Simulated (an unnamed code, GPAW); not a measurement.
# LiTaO2 (model structure): optical spectrum from first principles, part 2 of 3

Aim: the dielectric function of LiTaO2 (model structure), and the optical constants that follow from it. The cell was made here by substitution or stacking, whether or not such a phase is known. It was built so: All S replaced by O and V replaced by Ta in the P-3m1 structure of LiVS2. The cell is first relaxed with the unnamed code.

GPAW 26.7.0; DFT, revPBE, plane-wave PAW (GPAW data sets), scalar-relativistic, RPA, optical limit.

So far: Starting point; Relaxation.

### 3. Ground state

The self-consistent density comes first; it also tells whether there is a gap, which decides the occupations and the need for a Drude term.

This step: DFT, revPBE, plane-wave PAW (GPAW data sets), scalar-relativistic, ground state (GPAW 26.7.0).

Input file gs.py:

```python
from ase import Atoms
from ase.dft.bandgap import bandgap
from gpaw import GPAW, PW, FermiDirac

atoms = Atoms(['Ta', 'O', 'O', 'Li'],
              cell=[[2.86908956, 0.00000000, 0.00000000],
                    [-1.43454478, 2.48470444, 0.00000000],
                    [0.00000000, 0.00000000, 5.63178761]],
              scaled_positions=[[1.00000000, 0.00000000, 0.00000000],
                                [0.66666667, 0.33333333, 0.74624229],
                                [0.33333333, 0.66666667, 0.25375771],
                                [1.00000000, 0.00000000, 0.50000000]],
              pbc=[True, True, True])
atoms.calc = GPAW(mode=PW(500), xc='revPBE', kpts={'size': (9, 9, 4), 'gamma': True},
                  occupations=FermiDirac(0.05), maxiter=150, txt='gs.txt')
print('energy (eV)', atoms.get_potential_energy())
print('Fermi level (eV)', atoms.calc.get_fermi_level())
print('valence electrons', atoms.calc.get_number_of_electrons())
print('gap (eV)', bandgap(atoms.calc, output=None)[0])
print('direct gap (eV)', bandgap(atoms.calc, direct=True, output=None)[0])
atoms.calc.write('gs.gpw')
```

On the command line:

```bash
OMP_NUM_THREADS=1 python gs.py
```

Numbers of over 12 decimals in the logs are rounded to 6 here.

Log:

```text
__  _  _
 | _ |_)|_||  |
 |__||  | ||/\| - 26.7.0

Versions:
  Python: 3.12.14
  ASE:    3.29.0
  Numpy:  2.5.5
  Scipy:  1.18.1
  Libxc:  7.0.0

Input parameters:
  mode=PW(ecut=500.0),
  kpts=MonkhorstPack(size=(9, 9, 4), gamma=True),
  maxiter=150,
  occupations=Occupations(name='fermi-dirac', width=0.05, fixmagmom=False),
  xc=XC(name='revPBE')

Diagonalizing LCAO Hamiltonian
Converting LCAO to pw mode

           O

              Li
        O

              Ta

Atoms  # Å, Bohr magnetons
|   | symbol |         x |        y |        z |    initial magnetic moments |
| 0 |     Ta |  2.869090 | 0.000000 | 0.000000 | ( 0.0000,  0.0000,  0.0000) |
| 1 |      O |  1.434545 | 0.828235 | 4.202678 | ( 0.0000,  0.0000,  0.0000) |
| 2 |      O | -0.000000 | 1.656470 | 1.429110 | ( 0.0000,  0.0000,  0.0000) |
| 3 |     Li |  2.869090 | 0.000000 | 2.815894 | ( 0.0000,  0.0000,  0.0000) |

Unit cell  # Å
| periodic |         x |        y |        z |  lengths |     angles |
|      yes |  2.869090 | 0.000000 | 0.000000 | 2.869090 |  90.000000 |
|      yes | -1.434545 | 2.484704 | 0.000000 | 2.869090 |  90.000000 |
|      yes |  0.000000 | 0.000000 | 5.631788 | 5.631788 | 120.000000 |

Number of symmetries: 4
Symmetry operations  # r_c * U_cc + t_c -> r_c
|   | kind |            matrix            |
| 0 |  E   |  1, 0, 0,  0, 1, 0,  0, 0, 1 |
| 1 |  C2  |  1, 0, 0, -1,-1, 0,  0, 0,-1 |
| 2 |  σ   | -1, 0, 0,  1, 1, 0,  0, 0, 1 |
| 3 |  i   | -1, 0, 0,  0,-1, 0,  0, 0,-1 |

BZ-sampling:
  Number of BZ points: 324
  Number of IBZ points: 95

  Monkhorst-Pack size: [9, 9, 4]
  Monkhorst-Pack shift: [0.0, 0.0, 0.125]

K-points  # in reciprocal-cell coordinates
|     |                                coordinates |     weight |
|   0 | (  0.00000000,   0.00000000,   0.00000000) | 0.00308642 |
|   1 | (  0.00000000,   0.00000000,   0.25000000) | 0.00617284 |
|   2 | (  0.00000000,   0.00000000,   0.50000000) | 0.00308642 |
|   3 | (  0.00000000,   0.11111111,  -0.25000000) | 0.00617284 |
|   4 | (  0.00000000,   0.11111111,   0.00000000) | 0.00617284 |
|   5 | (  0.00000000,   0.11111111,   0.25000000) | 0.00617284 |
|   6 | (  0.00000000,   0.11111111,   0.50000000) | 0.00617284 |
|   7 | (  0.00000000,   0.22222222,  -0.25000000) | 0.00617284 |
|   8 | (  0.00000000,   0.22222222,   0.00000000) | 0.00617284 |
|   9 | (  0.00000000,   0.22222222,   0.25000000) | 0.00617284 |
| ... |                                            |            |
|  94 | (  0.44444444,   0.44444444,   0.50000000) | 0.01234568 |

Plane wave coefficients: 1037
Cutoff: 500.0 eV

Spin-components: 1 (collinear spins)
Bands:           20
Projectors:      19
Spin-degeneracy: 2
Datatype:        complex128

Parallelization:
  kpt:    1
  domain: 1
  band:   1

Density:
  Valence electrons: 26.0
  Components: 1
  Grid points: [15 15 30]
  Charge: 0.0  # |e|

Potential:
  Grid points: [15 15 30]

species:
  Ta:
    name:    Tantalum
    id:
    Z:       73.0
    valence: 13
    core:    60
    charge:  0.0  # [|e|]
    compensation charges:
      type: gauss
      rc: 0.42  # [Å]
      lmax: 2
    cutoffs:
      filter: 2.36  # [Å]
      core: 3.45  # [Å]
    projectors
    | kind |    occ | energy [eV] | rcut [Å] |
    |   5s |  2.000 |     -72.760 |    1.365 |
    |   6s |  2.000 |      -5.377 |    1.365 |
    |   5p |  6.000 |     -39.398 |    1.349 |
    |   6p |  0.000 |      -1.371 |    1.349 |
    |   5d |  3.000 |      -3.553 |    1.307 |
    |    d |        |      23.658 |    1.307 |

    Using partial waves for Ta as LCAO basis

  O:
    name:    Oxygen
    id:
    Z:       8.0
    valence: 6
    core:    2
    charge:  0.0  # [|e|]
    compensation charges:
      type: gauss
      rc: 0.21  # [Å]
      lmax: 2
    cutoffs:
      filter: 1.17  # [Å]
      core: 0.83  # [Å]
    projectors
    | kind |    occ | energy [eV] | rcut [Å] |
    |   2s |  2.000 |     -23.998 |    0.688 |
    |   2p |  4.000 |      -8.969 |    0.598 |
    |    s |        |       3.214 |    0.688 |
    |    p |        |      18.243 |    0.598 |
    |    d |        |       0.000 |    0.619 |

    Using partial waves for O as LCAO basis

  Li:
    name:    Lithium
    id:
    Z:       3.0
    valence: 1
    core:    2
    charge:  0.0  # [|e|]
    compensation charges:
      type: gauss
      rc: 0.33  # [Å]
      lmax: 2
    cutoffs:
      filter: 1.91  # [Å]
      core: 2.55  # [Å]
    projectors
    | kind |    occ | energy [eV] | rcut [Å] |
    |   2s |  1.000 |      -2.883 |    1.058 |
    |   2p |  0.000 |      -1.096 |    1.058 |
    |    s |        |      24.328 |    1.058 |

    Using partial waves for Li as LCAO basis

Reference energy: -428470.134311  # eV

eigensolver:
  PPCG
  Converge bands: occupied
  niter=2

density mixing:
  MSR1-Mixer
  Pratt-step length: 0.05
  Maximum mixing coefficient: 0.75
  Old densities: 10
  SVD Regularization: 0.005
  Good broyden scale: 1.0
  Trust region scale: 1.0
  Backstep threshold: 4.0
  History deletion threshold: 6.0
  Fourier metric: weight=20.0, sigma=0.015

occupation numbers:
  Fermi-Dirac:
    width: 0.0500  # eV

poisson solver:
  ecut: 4000.0  # eV

xc functional:
  name: revPBE with 2 nearest neighbor stencil

convergence criteria:
- Maximum [total energy] change in last 3 cyles: 0.0005 eV / valence electron
- Maximum integral of absolute [dens]ity change: 0.0001 electrons / valence electron
- Maximum integral of absolute [eigenst]ate change: 4e-08 eV^2 / valence electron
maximum number of iterations: 150

SCF iterations
|iter     |      energy | eigst |  dens |
|iter:   1||  -30.823313 | +0.00 |       |
|iter:   2||  -30.019098 | -1.87 | -0.93 |
|iter:   3||  -28.458454 | -0.80 | -0.99 |
|iter:   4||  -28.436042 | -2.14 | -1.53 |
|iter:   5||  -28.454779 | -2.69 | -1.73 |
|iter:   6||  -28.455375 | -3.60 | -2.27 |
|iter:   7||  -28.455538c| -4.98 | -3.00 |
|iter:   8||  -28.455558c| -6.47 | -3.56 |
|iter:   9||  -28.455561c| -7.12 | -4.04c|
|iter:  10||  -28.455561c| -7.46c| -4.94c|

Converged in 10 steps
Energy contributions relative to reference atoms: (reference = -428470.134311)

Energy contributions:
  Kinetic:          22.510459
  Coulomb:         -23.733711
  Zero:             -0.044362
  External:          0.000000
  Xc:              -27.184975
  Entropy:          -0.005947
  Spinorbit:         0.000000
  ----------------------------
  Free energy:     -28.458535
  Extrapolated:    -28.455561

dipole moment: (-5.954748, -10.313926, -20.155149)  # |e|*Ang

Fermi level: 9.183
Eigenvalues  # (at kpt = [0.000, 0.000, 0.000])
| band index |      eig [eV] | occ [0-2] |
|          0 |       -59.517 |     2.000 |
|        ... |               |           |
|          5 |       -10.122 |     2.000 |
|          6 |         0.894 |     2.000 |
|          7 |         4.395 |     2.000 |
|          8 |         4.396 |     2.000 |
|          9 |         4.936 |     2.000 |
|         10 |         6.106 |     2.000 |
|         11 |         6.107 |     2.000 |
|         12 |         7.991 |     2.000 |
|         13 |         9.992 |     0.000 |
|         14 |         9.992 |     0.000 |
|         15 |        12.031 |     0.000 |
|         16 |        13.525 |     0.000 |
|         17 |        13.525 |     0.000 |
|         18 |        15.469 |     0.000 |
|         19 |        18.522 |     0.000 |

No gap
No difference between direct/indirect transitions

--- standard output ---
energy (eV) -28.455561
Fermi level (eV) 9.182554
valence electrons 26.0
gap (eV) 0.0
direct gap (eV) 0.0
```

This step gave:

```
energy       : -28.46 eV
Fermi energy : 9.183 eV
electrons    : 26
```

There are states at the Fermi level within the smearing, so the occupations stay smeared and the carriers get a Drude term.

### 4. Bands for the response

At the fixed density, many empty bands are solved on the mesh of the response, since the spectrum sums over them.

This step: DFT, revPBE, plane-wave PAW (GPAW data sets), scalar-relativistic, bands at fixed density (GPAW 26.7.0).

Input file nscf.py:

```python
from ase.dft.bandgap import bandgap
from gpaw import GPAW, FermiDirac

calc = GPAW('gs.gpw').fixed_density(kpts={'size': (18, 18, 6), 'gamma': True}, nbands=41, convergence={'bands': 35},
                                    occupations=FermiDirac(0.05), txt='nscf.txt')
print('gap (eV)', bandgap(calc, output=None)[0])
print('direct gap (eV)', bandgap(calc, direct=True, output=None)[0])
print('top band over the Fermi level (eV)', min(calc.get_eigenvalues(kpt=k)[34] for k in range(len(calc.get_ibz_k_points()))) - calc.get_fermi_level())
calc.write('full.gpw', mode='all')
```

On the command line:

```bash
OMP_NUM_THREADS=1 python nscf.py
```

Log:

```text
Diagonalizing LCAO Hamiltonian
Converting LCAO to pw mode
convergence criteria:
- Maximum integral of absolute [eigenst]ate change: 4e-08 eV^2 / valence electron
maximum number of iterations: 150

SCF iterations
|iter     |      energy | eigst |  dens |
|iter:   1||             | +3.08 |       |
|iter:   2||             | +1.60 |       |
|iter:   3||             | +0.68 |       |
|iter:   4||             | -0.25 |       |
|iter:   5||             | -1.05 |       |
|iter:   6||             | -1.93 |       |
|iter:   7||             | -2.74 |       |
|iter:   8||             | -3.66 |       |
|iter:   9||             | -4.54 |       |
|iter:  10||             | -5.48 |       |
|iter:  11||             | -6.38 |       |
|iter:  12||             | -7.22 |       |
|iter:  13||             | -7.73c|       |
SCF steps: 13
  __  _  _
 | _ |_)|_||  |
 |__||  | ||/\| - 26.7.0

Versions:
  Python: 3.12.14
  ASE:    3.29.0
  Numpy:  2.5.5
  Scipy:  1.18.1
  Libxc:  7.0.0

Input parameters:
  mode=PW(ecut=500.0),
  convergence={'bands': 35},
  gpts=array([15, 15, 30]),
  kpts=MonkhorstPack(size=(18, 18, 6), gamma=True),
  maxiter=150,
  nbands=41,
  occupations=Occupations(name='fermi-dirac', width=0.05, fixmagmom=False),
  parallel={},
  xc=XC(name='revPBE')

--- standard output ---
gap (eV) 0.0
direct gap (eV) 0.0
top band over the Fermi level (eV) 27.001449
```

### 5. Dielectric function, RPA

Local fields let the induced charge screen the field inside the cell, which as a rule lowers ε, most along directions where the density is uneven.

This step: DFT, revPBE, plane-wave PAW (GPAW data sets), scalar-relativistic, RPA, optical limit (GPAW 26.7.0).

Input file df.py:

```python
from gpaw.response.df import DielectricFunction

df = DielectricFunction('full.gpw', frequencies={'type': 'nonlinear', 'domega0': 0.03, 'omega2': 8},
                        ecut=80,
                        eta=0.1,
                        nbands=35,
                        rate=0.1,
                        txt='df.txt')
for direction in ['x', 'z']:
    df.get_dielectric_function(xc='RPA', direction=direction, filename=f'df_{direction}.csv')
```

On the command line:

```bash
OMP_NUM_THREADS=1 python df.py
```

Log:

```text
Using integrator: PointIntegrator
NonLinearFrequencyDescriptor(from 0.000 to 100.485 eV, 541 points)
Nonperiodic BCs:  [False False False]
Using integrator: PointIntegrator
NonLinearFrequencyDescriptor(from 0.000 to 100.485 eV, 541 points)
Nonperiodic BCs:  [False False False]
Using integrator: PointIntegrator

Calculating chi0 body with:
    Ground state adapter containing:
    Number of spins: 1
    Number of kpoints: 1944
    Number of irreducible kpoints: 524
    Number of completely occupied states: 12
    Number of partially occupied states: 14

    Linear response parametrization:
    q_c: [0.0, 0.0, 0.0]
    Number of frequency points: 541
    Planewave cutoff: 80.0
    Number of bands: 35
    Number of planewaves: 69
    Broadening (eta): 0.1

Integrating chi0 body.

Symmetries of q_c:
    Direct symmetries (Uq -> q): 4
    Indirect symmetries (TUq -> q): 0
In total 4 allowed symmetries.

524 groups of equivalent kpoints. 73.045267% reduction.

Integral kind: spectral function

Calculating chi0 optical extensions with:
    Ground state adapter containing:
    Number of spins: 1
    Number of kpoints: 1944
    Number of irreducible kpoints: 524
    Number of completely occupied states: 12
    Number of partially occupied states: 14

    Linear response parametrization:
    Number of frequency points: 541
    Planewave cutoff: 80.0
    Number of bands: 35
    Number of planewaves: 69
    Broadening (eta): 0.1
Integrating chi0 head and wings.

Symmetries of q_c:
    Direct symmetries (Uq -> q): 4
    Indirect symmetries (TUq -> q): 0
In total 4 allowed symmetries.

524 groups of equivalent kpoints. 73.045267% reduction.

Integral kind: spectral function wings

Calculating drude chi0 with:
    Number of frequency points:541
    Plasma frequency decay rate: 0.1 eV

    Ground state adapter containing:
    Number of spins: 1
    Number of kpoints: 1944
    Number of irreducible kpoints: 524
    Number of completely occupied states: 12
    Number of partially occupied states: 14

Symmetries of q_c:
    Direct symmetries (Uq -> q): 4
    Indirect symmetries (TUq -> q): 0
In total 4 allowed symmetries.

524 groups of equivalent kpoints. 73.045267% reduction.

Integral kind: intraband
Plasma frequency:
[[3.87+0.j 0.  +0.j 0.  +0.j]
 [0.  +0.j 3.87+0.j 0.01+0.j]
 [0.  +0.j 0.01+0.j 0.8 +0.j]]
```

Some rows of df_x.csv (energy; Re and Im without local fields; Re and Im with them):

```text
0.000000, 1585.604607, 0.000000, 1585.488717, 0.000000
0.555532, -19.590817, 74.166250, -19.669222, 74.153232
1.143969, -25.372068, 23.689408, -25.479449, 23.712124
1.768324, -9.711461, 4.609947, -9.833402, 4.618120
2.431988, -3.186623, 1.582491, -3.315293, 1.586665
3.138794, 0.373332, 0.855029, 0.223381, 0.856467
3.893091, 1.740555, 2.460536, 1.656823, 2.416087
4.699832, 2.585118, 1.307058, 2.449004, 1.300298
5.564682, 4.013147, 1.358158, 3.846438, 1.337118
6.494155, 4.979986, 3.495117, 4.813092, 3.438678
7.495775, 4.248424, 5.666153, 4.068937, 5.488092
8.578281, 1.411482, 6.441282, 1.366878, 6.273520
9.751884, -1.356152, 5.568029, -1.264479, 5.472887
11.028587, -0.986721, 1.782613, -1.064755, 1.771805
12.422601, -0.000434, 1.216638, -0.144204, 1.156541
13.950874, 0.776239, 1.273190, 0.633680, 1.129440
15.633783, 0.747129, 1.634098, 0.683757, 1.429060
17.496047, 0.453814, 1.516477, 0.460107, 1.330780
19.567954, 0.222673, 1.648067, 0.448610, 1.396144
```

[end of part 2 of 3]

[Machine, clock and banner lines and Python warnings are left out of the logs.]

[Logs are printed without paths, hosts, clocks, repeated set-up lines and the standing remarks that a program may print on its own settings, such as how far it seeks lower states.]

[Hosts, paths, dates, database ids (printed as entryN), source tags and the programs' standing remarks are cut or masked in the printed files.]
